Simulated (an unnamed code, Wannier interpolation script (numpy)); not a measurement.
# Is 2H TiSSe monolayer topological?

Aim: the topological invariants of the filled bands of 2H TiSSe monolayer with spin–orbit coupling.

Method: PBE, plane waves, spinors with spin–orbit coupling, in the unnamed code.

**1. The starting structure**

The cell holds 3 atoms: 1 Ti, 1 S and 1 Se. Its edges and angles: a = 3.472 Å, b = 3.472 Å, c = 16.530 Å, α = 90.0°, β = 90.0°, γ = 120.0°. own sheet built from covalent radii, 13 A of vacuum; start for a relaxation. Vacuum lies along c.

 

**2. Coarse relaxation**

The built sheet is only a guess, so atoms and in-plane cell are relaxed first, cheaply: no spin–orbit coupling and a coarse mesh. The height of the cell is held.

File input.yaml:

```yaml
crystal:
  lattice:
    - [3.47165, 0.0, 0.0]
    - [-1.735825, 3.006537, 0.0]
    - [0.0, 0.0, 16.53]
  atoms:
    - { symbol: Ti, position: [0.0, 0.0, 0.50449093] }
    - { symbol: S, position: [0.33333333, 0.66666667, 0.60439113] }
    - { symbol: Se, position: [0.33333333, 0.66666667, 0.39111793] }
kpoints:
  mp_grid: { grid: [6, 6, 1] }
scf:
  occupations: { method: fermi_dirac, width: 0.05 }
  max_iter: 100
hamiltonian:
  xc: pbe
relax:
  adjacent_minimum: "off"
  f_tol: 0.05
  max_steps: 40
  cell: { fix: [c, alpha, beta] }
```

Run with:

```sh
$ dft run input.yaml --threads 4 --pin off --max-ram 10240MiB --backend cpu --events-out ev --progress --plain --runs-dir out
```

Numbers of over 12 decimals in the logs are rounded to 6 here.

What it wrote:

```text
Engine: dft, x86_64-unknown-linux-gnu
Pseudopotentials: kind: paw
Pseudopotential: Ti, paw, valence charge 12, recommended cutoff 420 eV (normal), Ti.paw
Pseudopotential: S, paw, valence charge 6, recommended cutoff 420 eV (normal), S.paw
Pseudopotential: Se, paw, valence charge 16, recommended cutoff 420 eV (normal), Se.paw
Functional definition: PBE
  parameter kappa = 0.804
[...]
F+E_penalty+E_count = -8874.07429508 eV   max|allowed force component| = 2.370e-2 eV/Å   (the final SCF, on the basis selected at the relaxed cell)
  cell:  # Å, volume = 167.7003 Å³
    - [3.422672, -3.625128105329616e-18, 0]
    - [-1.711336, 2.964121, 0]
    - [0, 0, 16.53]
  atoms:
    - { symbol: Ti, position: [-3.700743401630845e-17, -2.4671622953265834e-17, 0.505721] }
    - { symbol: S, position: [0.333333, 0.666667, 0.591334] }
    - { symbol: Se, position: [0.333333, 0.666667, 0.402945] }
[key lines of the parts left out:]
SCF converged after 8 iterations
Free energy (F): -8874.074295 eV
Fermi energy:    -0.716978 eV
P = ⅓ Tr σ = 0.0024 GPa (0.024 kbar)
```

Wall time 9.2 s (4 threads of Intel Xeon Platinum 8488C (Sapphire Rapids), shared host); peak memory 0.6 GiB.

Step by step:

```tsv
step	energy less that of the first step (eV)	largest force component (eV/Å)	pressure (GPa)	volume (Å³)
1	0.0000	2.5199	-4.06	172.53
2	-0.5497	0.4624	-0.90	171.34
3	-0.5671	0.1408	0.28	167.08
4	-0.5685	0.0236	0.00	167.70
5*	-0.5683	0.0237	0.00	167.70
```

Relaxation steps marked * repeat the geometry before them on a plane-wave basis chosen anew for their cell, so energy and pressure can jump there.

Forces are held to the 6 operations that the run works with; a distortion that breaks them can't arise in this run.

```tsv
cell as run	before	after	change
a (Å)	3.472	3.423	-1.4 %
b (Å)	3.472	3.423	-1.4 %
```

The atoms that moved most (Å, along periodic axes as changes of fractional coordinates times the final cell, across vacuum about the mean position):

```tsv
atom	dx	dy	dz	length
S2	0.000	0.000	-0.216	0.216
Se3	0.000	0.000	0.196	0.196
Ti1	0.000	0.000	0.020	0.020
```

The relaxed structure:

```xyz
3
Lattice="3.4227 0.0000 0.0000 -1.7113 2.9641 0.0000 0.0000 0.0000 16.5300" Properties=species:S:1:pos:R:3
Ti    0.0000    0.0000    8.3596
S     0.0000    1.9761    9.7747
Se    0.0000    1.9761    6.6607
```

**3. Relaxation**

A finer mesh and a tighter force limit carry the relaxation on; a new start also renews the basis for the changed cell.

File input.yaml:

```yaml
crystal:
  lattice:
    - [3.4226715695, 0.0, 0.0]
    - [-1.7113357848, 2.964120528, 0.0]
    - [0.0, 0.0, 16.53]
  atoms:
    - { symbol: Ti, position: [0.0, 0.0, 0.5057210841] }
    - { symbol: S, position: [0.3333333333, 0.6666666667, 0.5913335139] }
    - { symbol: Se, position: [0.3333333333, 0.6666666667, 0.402945392] }
kpoints:
  mp_grid: { grid: [8, 8, 1] }
scf:
  occupations: { method: fermi_dirac, width: 0.05 }
  max_iter: 100
hamiltonian:
  xc: pbe
relax:
  adjacent_minimum: "off"
  f_tol: 0.01
  max_steps: 60
  cell: { fix: [c, alpha, beta] }
```

What it wrote:

```text
[...]
Crystal: 3 atoms, lattice volume = 167.700 Å³
Basis set: ecut = 420 eV, 3271 PW (Γ), exchange–correlation on 48×48×240 points (8 copies of the dense FFT grid, shifted against one another)
Bands: 21, of which v1, the nominal top of the filled ones, is band 17 counted from 1 (16 counted from 0)
Symmetry: 6 space group operations
[...]
k-points: 10 of 64 (time reversal used)
[...]
P = ⅓ Tr σ = 0.0073 GPa (0.073 kbar)
--- Relaxed structure (3 steps of the walk, 3 accepted, 1 SCFs on fresh bases) ---
[...]
cell:  # Å, volume = 167.5308 Å³
    - [3.420941, 2.8852877158645437e-11, 0]
    - [-1.710471, 2.962622, 0]
    - [0, 0, 16.53]
  atoms:
    - { symbol: Ti, position: [0, -3.70250944126334e-17, 0.505820] }
    - { symbol: S, position: [0.333333, 0.666667, 0.591302] }
    - { symbol: Se, position: [0.333333, 0.666667, 0.402878] }
[key lines of the parts left out:]
SCF converged after 7 iterations
Free energy (F): -8874.078451 eV
Fermi energy:    -0.719174 eV
```

It took 3.1 s on 4 threads; peak memory 0.59 GiB; 10 s of CPU time.

Little changed from the start: no atom moved by 0.005 Å and no cell edge by 0.1 %.

**4. SCF on spinors, the unnamed code**

Spin–orbit coupling can change the order of the bands, so the run uses two-component states.

File input.yaml:

```yaml
crystal:
  lattice:
    - [3.4209411869, 0.0, 0.0]
    - [-1.7104705935, 2.9626219727, 0.0]
    - [0.0, 0.0, 16.53]
  atoms:
    - { symbol: Ti, position: [0.0, 0.0, 0.505819894] }
    - { symbol: S, position: [0.3333333333, 0.6666666667, 0.5913024593] }
    - { symbol: Se, position: [0.3333333333, 0.6666666667, 0.4028776368] }
kpoints:
  mp_grid: { grid: [7, 7, 1] }
  band_path:
    path:
      - [0.0, 0.0, 0.0]
      - [0.5, 0.0, 0.0]
      - [0.3333333333, 0.3333333333, 0.0]
      - [0.0, 0.0, 0.0]
    npoints: 15
scf:
  occupations: { method: fermi_dirac, width: 0.05 }
  n_extra_bands: 14
  max_iter: 120
hamiltonian:
  xc: pbe
magnetization:
  noncollinear: true
  spin_orbit: true
output:
  write_bands: true
  eigenvalues: true
checkpoint:
  write: ck
```

What it wrote:

```text
[...]
non-collinear run that drives no moment, with spin-orbit: no starting moment large enough to seed its density (crystal.atoms[].spin), no starting occupations that ask for one, no magnetisation constraint and no magnetic field, so the semilocal B_xc is pinned to zero
Crystal: 3 atoms, lattice volume = 167.531 Å³
Basis set: ecut = 420 eV, 3271 PW (Γ)
[...]
k-point 0: bands = [... 30 lower, -1.0339, -1.0339, -0.9163, -0.9163, 0.6551, 0.6551, 2.0266, 2.0266, ... 10 higher]
  k-point 1: bands = [... 30 lower, -1.3648, -1.2150, -1.1641, -1.1414, 0.3991, 0.4005, 1.6689, 1.7039, ... 10 higher]
  k-point 2: bands = [... 30 lower, -1.5374, -1.4815, -1.3467, -1.3318, -0.2104, -0.2075, 1.5802, 1.5987, ... 10 higher]
  k-point 7: bands = [... 30 lower, -3.0616, -2.9381, -1.5544, -1.5392, -0.0029, 0.0452, 1.2290, 1.2333, ... 10 higher]
[key lines of the parts left out:]
SCF converged after 9 iterations
Magnetization: |M| = 0.0000 μB,  M = (+0.0000, +0.0000, +0.0000) μB
Free energy (F): -8874.320161 eV
Fermi energy:    -0.699387 eV
```

Run time: 11 s. Hardware: 4 threads; peak memory 1.1 GiB; 42 s of CPU time.

Read from the output:

| Item | Value |
| --- | --- |
| Fermi energy | -0.6994 eV |
| gap, the smaller of mesh and path | 0.514 eV |

The run, held to time reversal, converged; its Fermi energy lies at -0.70 eV on this program's zero.

**5. Topological invariants**

The run restarts from the converged density, follows the filled states over planes of the zone, and reads parities where the symmetry of the state allows it.

input.yaml, the sections that differ from step 4:

```yaml
kpoints:
  mp_grid: { grid: [7, 7, 1] }
checkpoint:
  read: ck
output:
  topological_invariants: true
# crystal, scf, hamiltonian, magnetization: as in step 4
```

What it wrote:

```text
[...]
Crystal: 3 atoms, lattice volume = 167.531 Å³
Basis set: ecut = 420 eV, 3271 PW (Γ)
Bands: 48, of which v1, the nominal top of the filled ones, is band 34 counted from 1 (33 counted from 0)
Symmetry: 6 space group operations + 6 with time reversal
[...]
k-points: 8 of 49 (time reversal used)
[...]
--- Topological invariants of the lowest 34 bands, as many as the electrons (of this functional, at the state reached) ---
  two sampled axes: the sheet's index is ν = 0
  bands 34 and 35 are separated throughout the plane, as estimated from the states at the SCF's k-points
  smallest direct gap kept (no minimum is searched for): 0.9106 eV, known to 7.5e-4 eV, at k = (-0.0000, 0.4286, 0.0000) in reciprocal vectors
  plane       ν
  k3 = 0      0
[key lines of the parts left out:]
Converged-ψ floor refinement (derivative, response, wavefunction or occupation consumer): ⟨swp⟩=6.8  Hψ=2900  notcnv=0
SCF converged after 3 iterations
Magnetization: |M| = 0.0000 μB,  M = (+0.0000, +0.0000, +0.0000) μB
Free energy (F): -8874.320161 eV
Fermi energy:    -0.699389 eV
```

Run time: 11 s. Hardware: 4 threads; peak memory 1.1 GiB.

Planes of the zone:

```tsv
normal	place	result
b3	centre	ν = 0
```

The Z₂ index is 0: no edge states are protected by time reversal.

**6. Summary of results**

```yaml
direct_gap_between_filled_and_empty_bands: open
z_index_of_the_sheet: 0
```

What this shows: The Z₂ index is 0: no edge states are protected by time reversal.

[Logs and program files are shortened in this print: banners, set-up blocks, solver, clock and traceback lines can be left out without a mark of their own.]

[Logs are printed without paths, hosts, clocks, repeated set-up lines and the standing remarks that a program may print on its own settings, such as how far it seeks lower states.]

[Hosts, paths, dates, database ids (printed as entryN), source tags and the programs' standing remarks are cut or masked in the printed files.]

[Where a cell is said to come from a database of computed structures, the database is the Materials Project.]

[Lattice constants of own cells that a recipe calls measured were typed without a cited source.]
